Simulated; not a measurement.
# Metal on semiconductor: SiC/ZrN

Wanted: barrier heights, local density of states and T(E) for SiC/ZrN. The semiconductor is SiC zinc blende(111), undoped, with its far face capped by hydrogen, and the metal is ZrN rock salt(111), with SiC wurtzite(0001) between them (whole bilayers). After relaxation the nearest pair at the metal is N–Si at 1.75 Å, along the normal. The common net has a side of 3.097 Å, which strains the semiconductor by +0.0 %, the layer between by +0.2 % and the metal by -4.8 %, against typed lattice constants near PBE's. The first steps treat the bulk crystals alone.

Program: an electronic-structure code. Level of theory: PBE DFT, plane waves, PAW files, in the first sound run; inputs show where later runs differ. Results are calculated unless marked as measured.

## 1. Set-up

Symmetry: F-43m, No. 216, cubic system. Conventional cell: a = 4.380 Å, b = 4.380 Å, c = 4.380 Å, α = 90.00°, β = 90.00°, γ = 90.00°. Nearest to Si lie 4 C at 1.90 Å. Nearest to C lie 4 Si at 1.90 Å. Farther neighbours are not listed.

## 2. Layer spacing of the electrode, electrode SiC zinc blende(111)

The electrode is held to the junction's net and relaxed along the normal; its spacing is used for the ideal lead layers.

File input.yaml:

```yaml
crystal:
  lattice:
    - [3.097, 0.0, 0.0]
    - [-1.5485, 2.6820806755, 0.0]
    - [0.0, 0.0, 7.5866014998]
  atoms:
    - { symbol: Si, position: [0.0, 0.0, 0.0] }
    - { symbol: C, position: [0.0, 0.0, 0.25] }
    - { symbol: Si, position: [0.3333333333, 0.6666666667, 0.3333333333] }
    - { symbol: C, position: [0.3333333333, 0.6666666667, 0.5833333333] }
    - { symbol: Si, position: [0.6666666667, 0.3333333333, 0.6666666667] }
    - { symbol: C, position: [0.6666666667, 0.3333333333, 0.9166666667] }
kpoints:
  mp_grid: { grid: [12, 12, 4] }
scf:
  occupations: { method: fermi_dirac, width: 0.1 }
  max_iter: 150
hamiltonian:
  xc: pbe
relax:
  f_tol: 0.01
  max_steps: 40
  cell: { fix: [a, b, angles] }
```

Launch:

```sh
dft run input.yaml --threads 4 --pin off --max-ram 16384MiB --backend cpu --events-out ev --progress --plain --runs-dir out
```

Numbers of over 12 decimals in the logs are rounded to 6 here.

Output:

```text
Engine: dft, aarch64-unknown-linux-gnu
Pseudopotentials: kind: paw
Pseudopotential: Si, paw, valence charge 4, recommended cutoff 420 eV (normal), Si.paw
Pseudopotential: C, paw, valence charge 4, recommended cutoff 420 eV (normal), C.paw
Functional definition: PBE
  parameter kappa = 0.804
  parameter beta = 0.066725
  exchange = pbe_x(kappa = kappa, mu = beta*pi^2/3)
  correlation = pbe_c(beta = beta)
Crystal: 6 atoms, lattice volume = 63.017 Å³
Basis set: ecut = 420 eV, 1225 PW (Γ), exchange–correlation on 48×48×108 points (8 copies of the dense FFT grid, shifted against one another)
Bands: 18, of which v1, the nominal top of the filled ones, is band 12 counted from 1 (11 counted from 0)
Symmetry: 18 space group operations
Space group: R3m (ITA 160), of the structure as read, at distance tolerance 4.0e-5 Å
k-points: 69 of 576 (time reversal used)
Non-local potential: Si, projectors of the file, l = 0: 2, l = 1: 2, l = 2: 2
Non-local potential: C, projectors of the file, l = 0: 2, l = 1: 2, l = 2: 1
PAW form: soft (Blöchl's): semilocal exchange-correlation on the pseudo side does not see the compensation charge
PAW one-centre angular grid: Si, 110 points (default); XC on 64 Gauss nodes
PAW one-centre angular grid: C, 110 points (default); XC on 64 Gauss nodes
Initial density: superposition of atomic densities (neutral atoms: chi_scale 0, normalization atom), corrected by the library's trained network
Initial wavefunctions: pseudopotential atomic-orbital guess
Functional: x = pbe(κ = 0.804, μ = 0.219515), c = pbe(β = 0.066725)
SCF iter   1: F=—  HF=-2661.480583 eV  |F-HF|=—  |Δ(HF+E_count)|=         —  Δρ=2.38e-3  dr2=3.80e-3  ethr=1.77e-3  ⟨swp⟩=5.7  Hψ=7146  notcnv=0
preconditioner: auto → none  [insulator: Δε(μ)=1.348 eV  Ē_g=11.854 eV  σ=0.100 eV  W_gap=1.00  n_scr=4 (ndim 8)  ℏωp=22.9 eV  f_vac=0.000  D(μ)=0.00/eV (n_scr^D=0)  ε∞_Penn≈4.7]
SCF iter   2: F=—  HF=-2661.480514 eV  |F-HF|=—  |Δ(HF+E_count)|=   6.86e-5  Δρ=5.54e-4  dr2=5.85e-5  ethr=1.58e-5  ⟨swp⟩=2.3  Hψ=2590  notcnv=0
SCF iter   3: F=—  HF=-2661.480679 eV  |F-HF|=—  |Δ(HF+E_count)|=   1.65e-4  Δρ=2.58e-4  dr2=1.20e-5  ethr=2.44e-7  ⟨swp⟩=2.8  Hψ=1980  notcnv=0
iter 4 did not close the SCF: its close was put off for the readings that it lacked (scf_convergence_deferred on its scf_iter line)
SCF iter   4: F=-2661.480725 eV  HF=-2661.480725 eV  |F-HF|=1.88e-7  |Δ(HF+E_count)|=   4.61e-5  Δρ=1.36e-5  dr2=5.17e-8  ethr=5.01e-8  ⟨swp⟩=2.0  Hψ=1946  notcnv=0
iter 5 did not close the SCF: its close was put off for the readings that it lacked (scf_convergence_deferred on its scf_iter line)
SCF iter   5: F=-2661.480725 eV  HF=-2661.480725 eV  |F-HF|=7.41e-10  |Δ(HF+E_count)|=   2.12e-7  Δρ=1.49e-6  dr2=9.24e-10  ethr=2.16e-10  ⟨swp⟩=2.0  Hψ=1968  notcnv=0
SCF iter   6: F=-2661.480725 eV  HF=-2661.480725 eV  |F-HF|=3.09e-11  |Δ(HF+E_count)|=  8.72e-10  Δρ=2.40e-7  dr2=2.16e-11  ethr=3.85e-12  ⟨swp⟩=1.4  Hψ=3467  notcnv=0
SCF 1 converged in 6 iterations: F = -2661.480725 eV  dr2 = 2.16e-11
  greatest PAW one-centre occupation: 0.643 electrons in one spin orbital (limit 2), on the C atom at site 5 (counted from 0), in its partial waves of l = 0
relax step   1: F+E_penalty+E_count = -2661.48072521 eV  Δ(F+E_penalty+E_count) = +0.000e0 eV  max|allowed force component| = 6.019e-4 eV/Å  Δτ_max = 0.0000 Å  P = -0.028 GPa  Ω = 63.017 Å³  fix = [a, b, alpha, beta, gamma]  reactions: a -0.015, b -0.015 GPa  (6 SCF iters, dr2 threshold 1.00e-7 eV, accepted)
Crystal: 6 atoms, lattice volume = 63.013 Å³
Initial density: handed on by an earlier stage of this run
Initial wavefunctions: those handed on with the density
iter 1 solved again at ethr=1.37e-9 eV; its pass at ethr=3.10e-3 eV (dr2=3.29e-7 eV) is discarded
SCF iter   1: F=—  HF=-2661.480711 eV  |F-HF|=—  |Δ(HF+E_count)|=         —  Δρ=2.20e-5  dr2=3.34e-7  ethr=1.37e-9  ⟨swp⟩=2.7  Hψ=6870  notcnv=0
preconditioner: auto → none  [insulator: Δε(μ)=1.373 eV  Ē_g=11.864 eV  σ=0.100 eV  W_gap=1.00  n_scr=4 (ndim 8)  ℏωp=22.9 eV  f_vac=0.000  D(μ)=0.00/eV (n_scr^D=0)  ε∞_Penn≈4.7]
SCF iter   2: F=—  HF=-2661.480735 eV  |F-HF|=—  |Δ(HF+E_count)|=   2.39e-5  Δρ=5.92e-6  dr2=1.72e-8  ethr=1.37e-9  ⟨swp⟩=2.0  Hψ=2070  notcnv=0
iter 3 did not close the SCF: its close was put off for the readings that it lacked (scf_convergence_deferred on its scf_iter line)
SCF iter   3: F=-2661.480735 eV  HF=-2661.480735 eV  |F-HF|=8.64e-11  |Δ(HF+E_count)|=   4.45e-9  Δρ=1.91e-6  dr2=1.30e-9  ethr=7.19e-11  ⟨swp⟩=2.1  Hψ=2054  notcnv=0
iter 4 did not close the SCF: its close was put off for the readings that it lacked (scf_convergence_deferred on its scf_iter line)
SCF iter   4: F=-2661.480735 eV  HF=-2661.480735 eV  |F-HF|=1.64e-11  |Δ(HF+E_count)|=  2.50e-11  Δρ=3.09e-7  dr2=2.37e-11  ethr=5.40e-12  ⟨swp⟩=2.0  Hψ=2072  notcnv=0
iter 5 did not close the SCF: its close was put off for the readings that it lacked (scf_convergence_deferred on its scf_iter line)
SCF iter   5: F=-2661.480735 eV  HF=-2661.480735 eV  |F-HF|=9.09e-13  |Δ(HF+E_count)|=  1.86e-11  Δρ=2.91e-8  dr2=3.26e-13  ethr=1.00e-12  ⟨swp⟩=1.0  Hψ=1242  notcnv=0
iter 6 did not close the SCF: its close was put off for the readings that it lacked (scf_convergence_deferred on its scf_iter line)
SCF iter   6: F=-2661.480735 eV  HF=-2661.480735 eV  |F-HF|=4.55e-13  |Δ(HF+E_count)|=  4.55e-13  Δρ=5.73e-9  dr2=1.10e-14  ethr=1.00e-12  ⟨swp⟩=1.0  Hψ=1242  notcnv=0
SCF iter   7: F=-2661.480735 eV  HF=-2661.480735 eV  |F-HF|=0.00e0  |Δ(HF+E_count)|=  1.36e-12  Δρ=1.24e-9  dr2=7.56e-16  ethr=1.00e-12  ⟨swp⟩=1.0  Hψ=2760  notcnv=0
SCF 2 converged in 7 iterations: F = -2661.480735 eV  dr2 = 7.56e-16
relax step   2: F+E_penalty+E_count = -2661.48073472 eV  Δ(F+E_penalty+E_count) = -9.504e-6 eV  max|allowed force component| = 1.022e-3 eV/Å  Δτ_max = 0.0000 Å  P = -0.011 GPa  Ω = 63.013 Å³  energy of the carried Pulay correction = +8.637e-6 eV  fix = [a, b, alpha, beta, gamma]  reactions: a -0.010, b -0.010 GPa  (7 SCF iters, dr2 threshold 7.10e-9 eV, accepted)
Initial wavefunctions: pseudopotential atomic-orbital guess (no wavefunctions were taken with the density)
iter 1 solved again at ethr=7.88e-8 eV; its pass at ethr=3.10e-3 eV (dr2=1.89e-5 eV) is discarded
SCF iter   1: F=—  HF=-2661.480711 eV  |F-HF|=—  |Δ(HF+E_count)|=         —  Δρ=4.10e-6  dr2=4.73e-9  ethr=7.88e-8  ⟨swp⟩=3.0  Hψ=10492  notcnv=0
eigensolver tolerance schedule: the retry pair's looser diagonalisation over-reported the residual by 3996.91 of it (diagonalisation noise at 0.11 of the residual, at the tolerance the schedule requests for it); recorded, not acted on — ethr = c·dr2/N_el stays at c = 1.0e-1
SCF iter   2: F=—  HF=-2661.480735 eV  |F-HF|=—  |Δ(HF+E_count)|=   2.40e-5  Δρ=2.24e-6  dr2=1.79e-9  ethr=1.97e-11  ⟨swp⟩=3.0  Hψ=2815  notcnv=0
SCF iter   3: F=—  HF=-2661.480735 eV  |F-HF|=—  |Δ(HF+E_count)|=  2.13e-10  Δρ=1.44e-6  dr2=6.54e-10  ethr=7.44e-12  ⟨swp⟩=1.0  Hψ=1242  notcnv=0
SCF iter   4: F=—  HF=-2661.480735 eV  |F-HF|=—  |Δ(HF+E_count)|=  4.27e-11  Δρ=9.20e-7  dr2=2.44e-10  ethr=2.73e-12  ⟨swp⟩=1.0  Hψ=1242  notcnv=0
SCF iter   5: F=—  HF=-2661.480735 eV  |F-HF|=—  |Δ(HF+E_count)|=  1.82e-12  Δρ=7.00e-7  dr2=1.37e-10  ethr=1.02e-12  ⟨swp⟩=1.0  Hψ=1242  notcnv=0
SCF iter   6: F=—  HF=-2661.480735 eV  |F-HF|=—  |Δ(HF+E_count)|=  9.09e-13  Δρ=5.39e-7  dr2=8.16e-11  ethr=1.00e-12  ⟨swp⟩=1.0  Hψ=1242  notcnv=0
iter 7 did not close the SCF: its close was put off for the readings that it lacked (scf_convergence_deferred on its scf_iter line)
SCF iter   7: F=-2661.480735 eV  HF=-2661.480735 eV  |F-HF|=1.82e-12  |Δ(HF+E_count)|=  9.09e-13  Δρ=2.86e-7  dr2=2.31e-11  ethr=1.00e-12  ⟨swp⟩=1.0  Hψ=1242  notcnv=0
iter 8 did not close the SCF: its close was put off for the readings that it lacked (scf_convergence_deferred on its scf_iter line)
SCF iter   8: F=-2661.480735 eV  HF=-2661.480735 eV  |F-HF|=4.55e-13  |Δ(HF+E_count)|=  9.09e-13  Δρ=1.04e-7  dr2=3.04e-12  ethr=1.00e-12  ⟨swp⟩=1.0  Hψ=1242  notcnv=0
iter 9 did not close the SCF: its close was put off for the readings that it lacked (scf_convergence_deferred on its scf_iter line)
SCF iter   9: F=-2661.480735 eV  HF=-2661.480735 eV  |F-HF|=4.55e-13  |Δ(HF+E_count)|=  9.09e-13  Δρ=3.64e-8  dr2=3.63e-13  ethr=1.00e-12  ⟨swp⟩=1.0  Hψ=1242  notcnv=0
iter 10 did not close the SCF: its close was put off for the readings that it lacked (scf_convergence_deferred on its scf_iter line)
SCF iter  10: F=-2661.480735 eV  HF=-2661.480735 eV  |F-HF|=1.36e-12  |Δ(HF+E_count)|=  4.55e-13  Δρ=3.81e-10  dr2=8.67e-17  ethr=1.00e-12  ⟨swp⟩=1.0  Hψ=1242  notcnv=0
SCF iter  11: F=-2661.480735 eV  HF=-2661.480735 eV  |F-HF|=9.09e-13  |Δ(HF+E_count)|=  9.09e-13  Δρ=4.02e-10  dr2=8.26e-17  ethr=1.00e-12  ⟨swp⟩=1.0  Hψ=2766  notcnv=0
SCF 3 converged in 11 iterations: F = -2661.480735 eV  dr2 = 8.26e-17
relax step   3: F+E_penalty+E_count = -2661.48073472 eV  Δ(F+E_penalty+E_count) = +2.274e-12 eV  max|allowed force component| = 1.022e-3 eV/Å  Δτ_max = 0.0000 Å  P = -0.012 GPa  Ω = 63.013 Å³  fix = [a, b, alpha, beta, gamma]  reactions: a -0.011, b -0.011 GPa  stress off target by 1.37e-2 GPa on what of the cell is left free  SCF on the basis re-selected at this cell (its energy is not comparable with the rows above)  (11 SCF iters)
basis re-selected at this cell: Δ(F+E_penalty+E_count) = +2.274e-12 eV, ΔP = -0.000 GPa vs the last step (what re-selecting the basis moved, of the pressure what is left beyond the Pulay correction that the steps carried, after the strain that the cell walked since its last selection, with what the two solves' SCF thresholds leave and, on support functions, any second-order correction that the steps lacked; it is no  [...]
SCF converged after 11 iterations
Free energy (F): -2661.480735 eV
Harris-Foulkes:  -2661.480735 eV  (|F-HF|=9.09e-13)
Internal energy: -2661.480680 eV  (E = F + TS)
E sigma→0 (E₀):  -2661.480708 eV
Entropy (-TS):   -0.000054 eV (-0.009 meV/atom)
Fermi energy:    10.071551 eV
--- Per-component energies (eV) ---
  E_band       = 82.509951
  E_kinetic    = 404.742827
  E_local      = -315.956988  (includes V_loc(G=0)·N_el)
  E_nonlocal   = 154.990211
  E_hartree    = 96.611039
  E_xc         = -315.708293
  E_vxc        = -327.066085  (∫ρ·V_xc dr)
  E_paw        = -1836.062422  (= ΣΔE_a)
  E_vpaw       = -27.422126  (= ΣTr[D̂ρ^β])
  E_aug_tail   = 0.000034  (compensation charges beyond the density's cutoff)
  E_ewald      = -850.097088
  E_smearing   = -0.000054  (= −TS)
  E_closure    = 0.000000  (closes the sum)
  Σ components = -2661.480735   (vs F -2661.480735, Δ=0.00e0)
--- Forces (eV/Å), atoms counted from 1 ---
  atom   1  Si    -0.00000000     0.00000000     0.00102225
  atom   2  C      0.00000000    -0.00000000    -0.00102214
  atom   3  Si    -0.00000000     0.00000000     0.00102225
  atom   4  C      0.00000000    -0.00000000    -0.00102214
  atom   5  Si    -0.00000000     0.00000000     0.00102225
  atom   6  C      0.00000000    -0.00000000    -0.00102214
  max |Σ_I F_I| component: 3.54e-7 eV/Å
--- Stress (GPa, compression-positive) ---
       -0.010601       0.000000      -0.000000
        0.000000      -0.010601      -0.000000
       -0.000000      -0.000000      -0.013740
  P = ⅓ Tr σ = -0.0116 GPa (-0.116 kbar)
--- Relaxed structure (2 steps of the walk, 2 accepted, 1 SCFs on fresh bases) ---
  F+E_penalty+E_count = -2661.48073472 eV   max|allowed force component| = 1.022e-3 eV/Å   (the final SCF, on the basis selected at the relaxed cell)
  cell:  # Å, volume = 63.0125 Å³
    - [3.097000, 0, 0]
    - [-1.548500, 2.682081, 0]
    - [0, 0, 7.586017]
  atoms:
    - { symbol: Si, position: [0, 0, -3.873759538431512e-6] }
    - { symbol: C, position: [0, 0, 0.250004] }
    - { symbol: Si, position: [0.333333, 0.666667, 0.333329] }
    - { symbol: C, position: [0.333333, 0.666667, 0.583337] }
    - { symbol: Si, position: [0.666667, 0.333333, 0.666663] }
    - { symbol: C, position: [0.666667, 0.333333, 0.916671] }
```

The job ended after 5.5 s (4 threads of Arm Neoverse V2, shared host; peak memory 0.42 GiB; 19 s of CPU time).

Little changed from the start: no atom moved by 0.005 Å and no cell edge by 0.1 %.

Numbers from this step:

- free energy: -2661.4807 eV
- Fermi energy: 10.07 eV
- pressure: -0.01165 GPa

## 3. The strained electrode, electrode ZrN rock salt(111)

System of this step: ZrN. It takes space group R-3m (No. 166, trigonal). Conventional cell: a = 3.097 Å, b = 3.097 Å, c = 8.234 Å, α = 90.00°, β = 90.00°, γ = 120.00°. Nearest to Zr lie 6 N at 2.25 Å. Nearest to N lie 6 Zr at 2.25 Å. Farther neighbours and most contacts between anions are not listed.

The electrode is held to the junction's net and relaxed along the normal; its spacing is used for the ideal lead layers.

input.yaml, the sections that differ from step 2:

```yaml
crystal:
  lattice:
    - [3.097, 0.0, 0.0]
    - [-1.5485, 2.6820806755, 0.0]
    - [0.0, 0.0, 8.2343885018]
  atoms:
    - { symbol: Zr, position: [0.0, 0.0, 0.0] }
    - { symbol: "N", position: [0.3333333333, 0.6666666667, 0.1666666667] }
    - { symbol: Zr, position: [0.6666666667, 0.3333333333, 0.3333333333] }
    - { symbol: "N", position: [0.0, 0.0, 0.5] }
    - { symbol: Zr, position: [0.3333333333, 0.6666666667, 0.6666666667] }
    - { symbol: "N", position: [0.6666666667, 0.3333333333, 0.8333333333] }
# kpoints, scf, hamiltonian, relax: as in step 2
```

Output:

```text
[...]
Crystal: 6 atoms, lattice volume = 68.398 Å³
Basis set: ecut = 420 eV, 1359 PW (Γ), exchange–correlation on 48×48×120 points (8 copies of the dense FFT grid, shifted against one another)
Bands: 32, of which v1, the nominal top of the filled ones, is band 26 counted from 1 (25 counted from 0)
Symmetry: 36 space group operations
[...]
k-points: 69 of 576
[...]
SCF iter   1: F=—  HF=-13713.484180 eV  |F-HF|=—  |Δ(HF+E_count)|=         —  Δρ=2.16e-3  dr2=2.90e-3  ethr=1.77e-3  ⟨swp⟩=4.7  Hψ=8610  notcnv=0
[...]
SCF iter   6: F=-13713.482065 eV  HF=-13713.482065 eV  |F-HF|=2.47e-9  |Δ(HF+E_count)|=  7.51e-10  Δρ=3.72e-6  dr2=5.88e-9  ethr=1.96e-10  ⟨swp⟩=4.0  Hψ=6940  notcnv=0
SCF 1 converged in 6 iterations: F = -13713.482065 eV  dr2 = 5.88e-9
[...]
relax step   1: F+E_penalty+E_count = -13713.48206537 eV  Δ(F+E_penalty+E_count) = +0.000e0 eV  max|allowed force component| = 1.794e-27 eV/Å  Δτ_max = 0.0000 Å  P = +17.549 GPa  Ω = 68.398 Å³  fix = [a, b, alpha, beta, gamma]  reactions: a +25.151, b +25.151 GPa  (6 SCF iters, dr2 threshold 1.00e-7 eV, accepted)
Crystal: 6 atoms, lattice volume = 68.960 Å³
[...]
SCF iter   5: F=-13713.481578 eV  HF=-13713.481578 eV  |F-HF|=3.00e-9  |Δ(HF+E_count)|=   3.73e-8  Δρ=5.45e-6  dr2=1.48e-8  ethr=1.18e-9  ⟨swp⟩=4.0  Hψ=6645  notcnv=0
SCF 2 converged in 5 iterations: F = -13713.481578 eV  dr2 = 1.48e-8
relax step   2: F+E_penalty+E_count = -13713.48157816 eV  Δ(F+E_penalty+E_count) = +4.872e-4 eV  max|allowed force component| = 2.725e-27 eV/Å  Δτ_max = 0.0000 Å  P = +14.947 GPa  Ω = 68.960 Å³  energy of the carried Pulay correction = -1.312e-3 eV  fix = [a, b, alpha, beta, gamma]  reactions: a +23.347, b +23.347 GPa  (5 SCF iters, dr2 threshold 6.00e-7 eV, accepted)
Crystal: 6 atoms, lattice volume = 68.712 Å³
[...]
SCF iter   4: F=-13713.483606 eV  HF=-13713.483606 eV  |F-HF|=1.03e-8  |Δ(HF+E_count)|=   2.51e-6  Δρ=1.54e-5  dr2=1.24e-7  ethr=1.18e-9  ⟨swp⟩=2.9  Hψ=8954  notcnv=0
SCF 3 converged in 4 iterations: F = -13713.483606 eV  dr2 = 1.24e-7
relax step   3: F+E_penalty+E_count = -13713.48360564 eV  Δ(F+E_penalty+E_count) = -2.027e-3 eV  max|allowed force component| = 1.503e-25 eV/Å  Δτ_max = 0.0000 Å  P = +16.082 GPa  Ω = 68.712 Å³  energy of the carried Pulay correction = -7.342e-4 eV  fix = [a, b, alpha, beta, gamma]  reactions: a +24.131, b +24.131 GPa  (4 SCF iters, dr2 threshold 6.00e-7 eV, accepted)
[...]
SCF iter   5: F=-13713.484446 eV  HF=-13713.484446 eV  |F-HF|=0.00e0  |Δ(HF+E_count)|=  1.73e-10  Δρ=1.30e-7  dr2=3.25e-12  ethr=1.00e-12  ⟨swp⟩=3.0  Hψ=9615  notcnv=0
SCF 4 converged in 5 iterations: F = -13713.484446 eV  dr2 = 3.25e-12
relax step   4: F+E_penalty+E_count = -13713.48444597 eV  Δ(F+E_penalty+E_count) = -8.403e-4 eV  max|allowed force component| = 2.497e-28 eV/Å  Δτ_max = 0.0000 Å  P = +16.098 GPa  Ω = 68.712 Å³  fix = [a, b, alpha, beta, gamma]  reactions: a +24.139, b +24.139 GPa  stress off target by 1.54e-2 GPa on what of the cell is left free  SCF on the basis re-selected at this cell (its energy is not comparable with the rows above)  (5 SCF iters)
basis re-selected at this cell: Δ(F+E_penalty+E_count) = -8.403e-4 eV, ΔP = +0.016 GPa vs the last step (what re-selecting the basis moved, of the pressure what is left beyond the Pulay correction that the steps carried, after the strain that the cell walked since its last selection, with what the two solves' SCF thresholds leave and, on support functions, any second-order correction that the steps lacked; it is no m [...]
SCF converged after 5 iterations
Free energy (F): -13713.484446 eV
[...]
Internal energy: -13713.427587 eV  (E = F + TS)
E sigma→0 (E₀):  -13713.456016 eV
Entropy (-TS):   -0.056859 eV (-9.477 meV/atom)
Fermi energy:    18.584421 eV
[...]
--- Stress (GPa, compression-positive) ---
       24.139230      -0.000000       0.000000
       -0.000000      24.139230       0.000000
        0.000000       0.000000       0.015448
  P = ⅓ Tr σ = 16.0980 GPa (160.980 kbar)
--- Relaxed structure (3 steps of the walk, 3 accepted, 1 SCFs on fresh bases) ---
[...]
cell:  # Å, volume = 68.7118 Å³
    - [3.097000, 0, 0]
    - [-1.548500, 2.682081, 0]
    - [0, 0, 8.272144]
  atoms:
    - { symbol: Zr, position: [0, 0, 0] }
    - { symbol: N, position: [0.333333, 0.666667, 0.166667] }
    - { symbol: Zr, position: [0.666667, 0.333333, 0.333333] }
    - { symbol: N, position: [0, 0, 0.5] }
    - { symbol: Zr, position: [0.333333, 0.666667, 0.666667] }
    - { symbol: N, position: [0.666667, 0.333333, 0.833333] }
```

Elapsed: 5.7 s, on 4 threads; peak memory 0.46 GiB.

This run has no spin polarisation although its electron count is odd.

Relaxation path:

```csv
step,energy less that of the first step (eV),largest force component (eV/Å),pressure (GPa),volume (Å³)
1,0.0000,0.0000,17.55,68.40
2,0.0005,0.0000,14.95,68.96
3,-0.0015,0.0000,16.08,68.71
4*,-0.0024,0.0000,16.10,68.71
```

Relaxation steps marked * repeat the geometry before them on a plane-wave basis chosen anew for their cell, so energy and pressure can jump there.

The run keeps the 36 symmetry operations that it works with, so distortions that break them were not tested.

```csv
"conventional cell, symmetrised",before,after,change
a (Å),3.097,3.097,-0.0 %
b (Å),3.097,3.097,-0.0 %
c (Å),8.234,8.272,+0.5 %
volume (Å³/atom),11.40,11.45,+0.5 %
```

The relaxed structure:

```cif
data_structure
_symmetry_space_group_name_H-M 'P 1'
_symmetry_Int_Tables_number 1
_cell_length_a 3.0970
_cell_length_b 3.0970
_cell_length_c 8.2721
_cell_angle_alpha 90.000
_cell_angle_beta 90.000
_cell_angle_gamma 120.000
_cell_volume 68.71
loop_
_atom_site_label
_atom_site_type_symbol
_atom_site_fract_x
_atom_site_fract_y
_atom_site_fract_z
_atom_site_occupancy
Zr1 Zr 0.00000 0.00000 0.00000 1
N2 N 0.33333 0.66667 0.16667 1
Zr3 Zr 0.66667 0.33333 0.33333 1
N4 N 0.00000 0.00000 0.50000 1
Zr5 Zr 0.33333 0.66667 0.66667 1
N6 N 0.66667 0.33333 0.83333 1
```

Numbers from this step:

```yaml
free_energy: -13713.4844 eV
fermi_energy: 18.58 eV
pressure: 16.10 GPa
```

[end of part 1 of 5]

[Logs are printed without paths, hosts, clocks, repeated set-up lines and the standing remarks that a program may print on its own settings, such as how far it seeks lower states.]

[Hosts, paths, dates, database ids (printed as entryN), source tags and the programs' standing remarks are cut or masked in the printed files.]
